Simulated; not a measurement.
# Simulated STM of Ir(211), part 4 of 4

Aim: Tersoff-Hamann images and vacuum spectra of Ir(211).

Plane-wave DFT, PBE-D3(BJ), built-in PAW (the session's first sound run).

So far, work function, upper face (eV): step 2 (relaxing the slab, PBE D3(BJ)) 5.28; step 3 (band densities for the images, PBE D3(BJ)) 5.28; step 4 (another functional: hamiltonian.xc = "lda") 5.64; step 5 (another functional: hamiltonian.xc = "rpbe") 5.13.

### Step 7. A changed input: accuracy = "high"

Level of this step: plane-wave DFT, PBE-D3(BJ), built-in PAW; Tersoff-Hamann images.

Another changed input: it repeats the earlier run that gave the images with accuracy to high; its output block differs too.

input.yaml reads:

```yaml
crystal:
  lattice:
    - [2.71529004, 0.0, 0.0]
    - [0.0, 6.6510751, 0.0]
    - [0.0, 0.0, 25.6222038946]
  atoms:
    - { symbol: Ir, position: [0.5, 0.0, 0.3317435157] }
    - { symbol: Ir, position: [0.0, 0.66666667, 0.3623356038] }
    - { symbol: Ir, position: [0.5, 0.33333333, 0.3929276918] }
    - { symbol: Ir, position: [0.0, 0.0, 0.4235197799] }
    - { symbol: Ir, position: [0.5, 0.6621602719, 0.4536686751] }
    - { symbol: Ir, position: [0.0, 0.3289991364, 0.4843520939] }
    - { symbol: Ir, position: [0.5, -0.00043648, 0.5151358673] }
    - { symbol: Ir, position: [0.0, 0.668121397, 0.5435693725] }
    - { symbol: Ir, position: [0.5, 0.3291112517, 0.5747933119] }
    - { symbol: Ir, position: [0.0, -0.003784866, 0.6096071779] }
    - { symbol: Ir, position: [0.5, 0.6650615944, 0.6344654177] }
    - { symbol: Ir, position: [0.0, 0.3414816946, 0.6626750796] }
kpoints:
  mp_grid: { grid: [22, 10, 1] }
hamiltonian:
  xc: pbe
  dispersion: d3bj
scf:
  occupations: { method: fermi_dirac, width: 0.05 }
  convergence: { dr2_threshold: 1.0e-09 }
  n_extra_bands: 25
efield:
  axis: 3
  dipole_correction: true
  ramp_position: 0.97
  ramp_width: 0.06
output:
  band_densities: [{ e_range: [-0.5, 0] }, { e_range: [0, 0.5] }]
  write_potential: true
  write_density: true
  volumetric_format: npy
accuracy: high
```

Run with:

```
$ dft run input.yaml --threads 4 --pin off --max-ram 6144MiB --backend cpu --events-out ev --progress --plain --runs-dir out
```

Numbers of over 12 decimals in the logs are rounded to 6 here.

The program printed:

```text
[...]
Crystal: 12 atoms, lattice volume = 462.727 Å³
Basis set: ecut = 420 eV, 9099 PW (Γ)
Bands: 127, of which v1, the nominal top of the filled ones, is band 102 counted from 1 (101 counted from 0)
Symmetry: 2 space group operations
[...]
k-points: 72 of 220 (time reversal used)
[...]
SCF iter   1: F=—  HF=-143224.131822 eV  |F-HF|=—  |Δ(HF+E_count)|=         —  Δρ=8.79e-3  dr2=3.08e0  ethr=1.77e-3  p=-0.009 e·Å  D=-3.59e-3 V/Å  ΔV_dip=0.09 eV  dr2_dipole=2.46e-1  V_vac-E_F(+/−)=4.99/4.89 eV  ⟨swp⟩=7.7  Hψ=38063  notcnv=0  defer=453
[...]
SCF iter  11: F=-143224.071397 eV  HF=-143224.071397 eV  |F-HF|=1.37e-9  |Δ(HF+E_count)|=   9.37e-9  Δρ=2.25e-7  dr2=4.69e-10  ethr=1.00e-12  p=-0.002 e·Å  D=-6.63e-4 V/Å  ΔV_dip=0.02 eV  dr2_dipole=6.36e-13  V_vac-E_F(+/−)=5.28/5.27 eV  ⟨swp⟩=15.9  Hψ=33264  notcnv=0
SCF 1 converged in 11 iterations: F = -143224.071397 eV  dr2 = 4.69e-10
[...]
SCF converged after 11 iterations
Free energy (F): -143224.071397 eV
[...]
Internal energy: -143223.958696 eV  (E = F + TS)
E sigma→0 (E₀):  -143224.015047 eV
Entropy (-TS):   -0.112701 eV (-9.392 meV/atom)
Fermi energy:    6.085418 eV
Dipole field:    D = -0.000662 V/Å  (p = -0.001693 e·Å, saw-weighted, corrected)
Work function:   Φ+ = 5.2821 eV   Φ− = 5.2651 eV
[...]
--- Band table (eV; the first three rows and the last of 72) ---
  k-point 0: bands = [... 98 lower, 5.2782, 5.3704, 5.4741, 5.6928, 5.7599, 6.0662, 6.0920, 6.3279, ... 21 higher]
  k-point 1: bands = [... 98 lower, 5.3593, 5.3819, 5.5133, 5.7517, 5.7688, 6.0266, 6.1465, 6.3497, ... 21 higher]
  k-point 2: bands = [... 98 lower, 5.4135, 5.4603, 5.5898, 5.7105, 5.9085, 5.9887, 6.0134, 6.3018, ... 21 higher]
  k-point 71: bands = [... 98 lower, 6.3831, 6.4221, 6.8391, 6.8645, 6.9645, 7.0510, 7.2304, 7.2734, ... 21 higher]
--- Band densities, each state counted as filled ---
  window                                       electrons  max residual (eV)  cut levels
  e_range: [-0.5, 0]                            6.954545             4.6e-6           0
  e_range: [0, 0.5]                             7.190909             1.0e-4           0
```

Run time: 2.8 min. Hardware: 4 threads of AMD EPYC 7R13 (Zen 3), shared host; peak memory 4.4 GiB; 11 min of CPU time.

Numbers from this step:

```
energy at zero smearing   : -143224.0150 eV
work function, upper face : 5.282 eV
dipole along the normal   : -0.001693 e·Å
decay constant at -0.5 V  : 1.273 Å⁻¹
decay constant at +0.5 V  : 1.227 Å⁻¹
```

Tip height over the top atom over a1 and a2. Constant current at the density 4.017e-04 e/Å^3, sample bias +0.5 V.

Ten even steps from '_' (1.59 Å) to '@' (2.90 Å):
```
________________________________________________
________________________________________________
________________..................______________
__________............::::::............________
............::::::::::::::::::::::::::..........
........::::::::::--------------::::::::::......
::::::::::::--------------------------::::::::::
::::::--------------------------------------::::
----------------==================--------------
================================================
++++++++++++++++==================++++++++++++++
**************++++++++++++++++++++++************
##############**********************############
%%%%%%%%%%%%##########################%%%%%%%%%%
@@@@@@%%%%%%%%%%%%%%%%%%%%%%%%%%%%%%%%%%%%%%@@@@
@@@@@@@@@@@@@@@@%%%%%%%%%%%%%%%%%%@@@@@@@@@@@@@@
@@@@@@@@@@@@@@@@@@@@@@@@@@@@@@@@@@@@@@@@@@@@@@@@
@@@@@@@@@@@@@@@@@@@@@@@@@@@@@@@@@@@@@@@@@@@@@@@@
@@@@@@@@@@@@@@@@@@@@@@@@@@@@@@@@@@@@@@@@@@@@@@@@
@@@@@@@@@@@@@@@@@@@@@@@@@@@@@@@@@@@@@@@@@@@@@@@@
@@@@@@@@@@@@@@%%%%%%%%%%%%%%%%%%%%%%@@@@@@@@@@@@
%%%%%%%%%%%%%%%%%%%%%%%%%%%%%%%%%%%%%%%%%%%%%%%%
################################################
************************************************
++++++++++++++++==================++++++++++++++
======--------------------------------------====
::::::::::::..........................::::::::::
```
Columns: a1 from 0 to 0.958; rows upwards: a2 from 0 to 0.963.

| quantity | this run | earlier run | difference |
| --- | --- | --- | --- |
| work function, upper face (eV) | 5.282 | 5.282 | -5.2e-5 |
| dipole along the normal (e·Å) | -0.001693 | -0.001699 | 5.8e-6 |
| decay constant at -0.5 V (Å⁻¹) | 1.273 | 1.272 | 2.7e-4 |
| decay constant at +0.5 V (Å⁻¹) | 1.227 | 1.226 | 2.5e-4 |
| corrugation at +0.5 V, setpoint from 2.5 Å (Å) | 1.322 | 1.321 | 0.0014 |

Nothing in the table moves by 0.01 in its unit (for the dipole 0.5 % and 5e-5 e·Å).

### Step 8. Results

| Property | Result |
| --- | --- |
| work function | 5.28 eV |
| filled states, sample bias -0.1 V, setpoint the mean density at 2.5 Å | corrugation 1.3 Å, highest over Ir |
| filled states, sample bias -0.1 V, setpoint the mean density at 4 Å | corrugation 0.89 Å, highest over Ir |
| filled states, sample bias -0.5 V, setpoint the mean density at 4 Å | corrugation 0.90 Å, highest over Ir |
| filled states, sample bias -1 V, setpoint the mean density at 2.5 Å | corrugation 1.3 Å, highest over Ir |
| filled states, sample bias -1 V, setpoint the mean density at 4 Å | corrugation 0.86 Å, highest over Ir |
| empty states, sample bias +0.1 V, setpoint the mean density at 2.5 Å | corrugation 1.3 Å, highest over Ir |
| empty states, sample bias +0.1 V, setpoint the mean density at 4 Å | corrugation 0.93 Å, highest over Ir |
| empty states, sample bias +0.5 V, setpoint the mean density at 2.5 Å | corrugation 1.3 Å, highest over Ir |
| empty states, sample bias +0.5 V, setpoint the mean density at 4 Å | corrugation 0.92 Å, highest over Ir |
| empty states, sample bias +1 V, setpoint the mean density at 4 Å | corrugation 0.97 Å, highest over Ir |

What this shows: The bright spots lie over Ir in the filled states and over Ir in the empty states, with corrugations from 0.86 to 1.3 Å. Between 3 and 5 Å the density falls as exp(−2κz) with κ from 1.18 to 1.29 Å⁻¹, so the current drops by a factor of 11 to 13 per ångström. On this stepped face the corrugation is mostly the profile of the step. Windows of 0.1 eV or less hold few states of the mesh, so their images are sensitive to sampling. The Tersoff-Hamann model takes an s-wave tip and leaves out forces between tip and sample. Images nearer than 3 Å are at the edge of what it can describe. The in-plane cell was held at the value typed in, not relaxed. Spin-orbit coupling is left out, which matters for the bands of elements this heavy.

[Logs are printed without paths, hosts, clocks, repeated set-up lines and the standing remarks that a program may print on its own settings, such as how far it seeks lower states.]

[Hosts, paths, dates, database ids (printed as entryN), source tags and the programs' standing remarks are cut or masked in the printed files.]
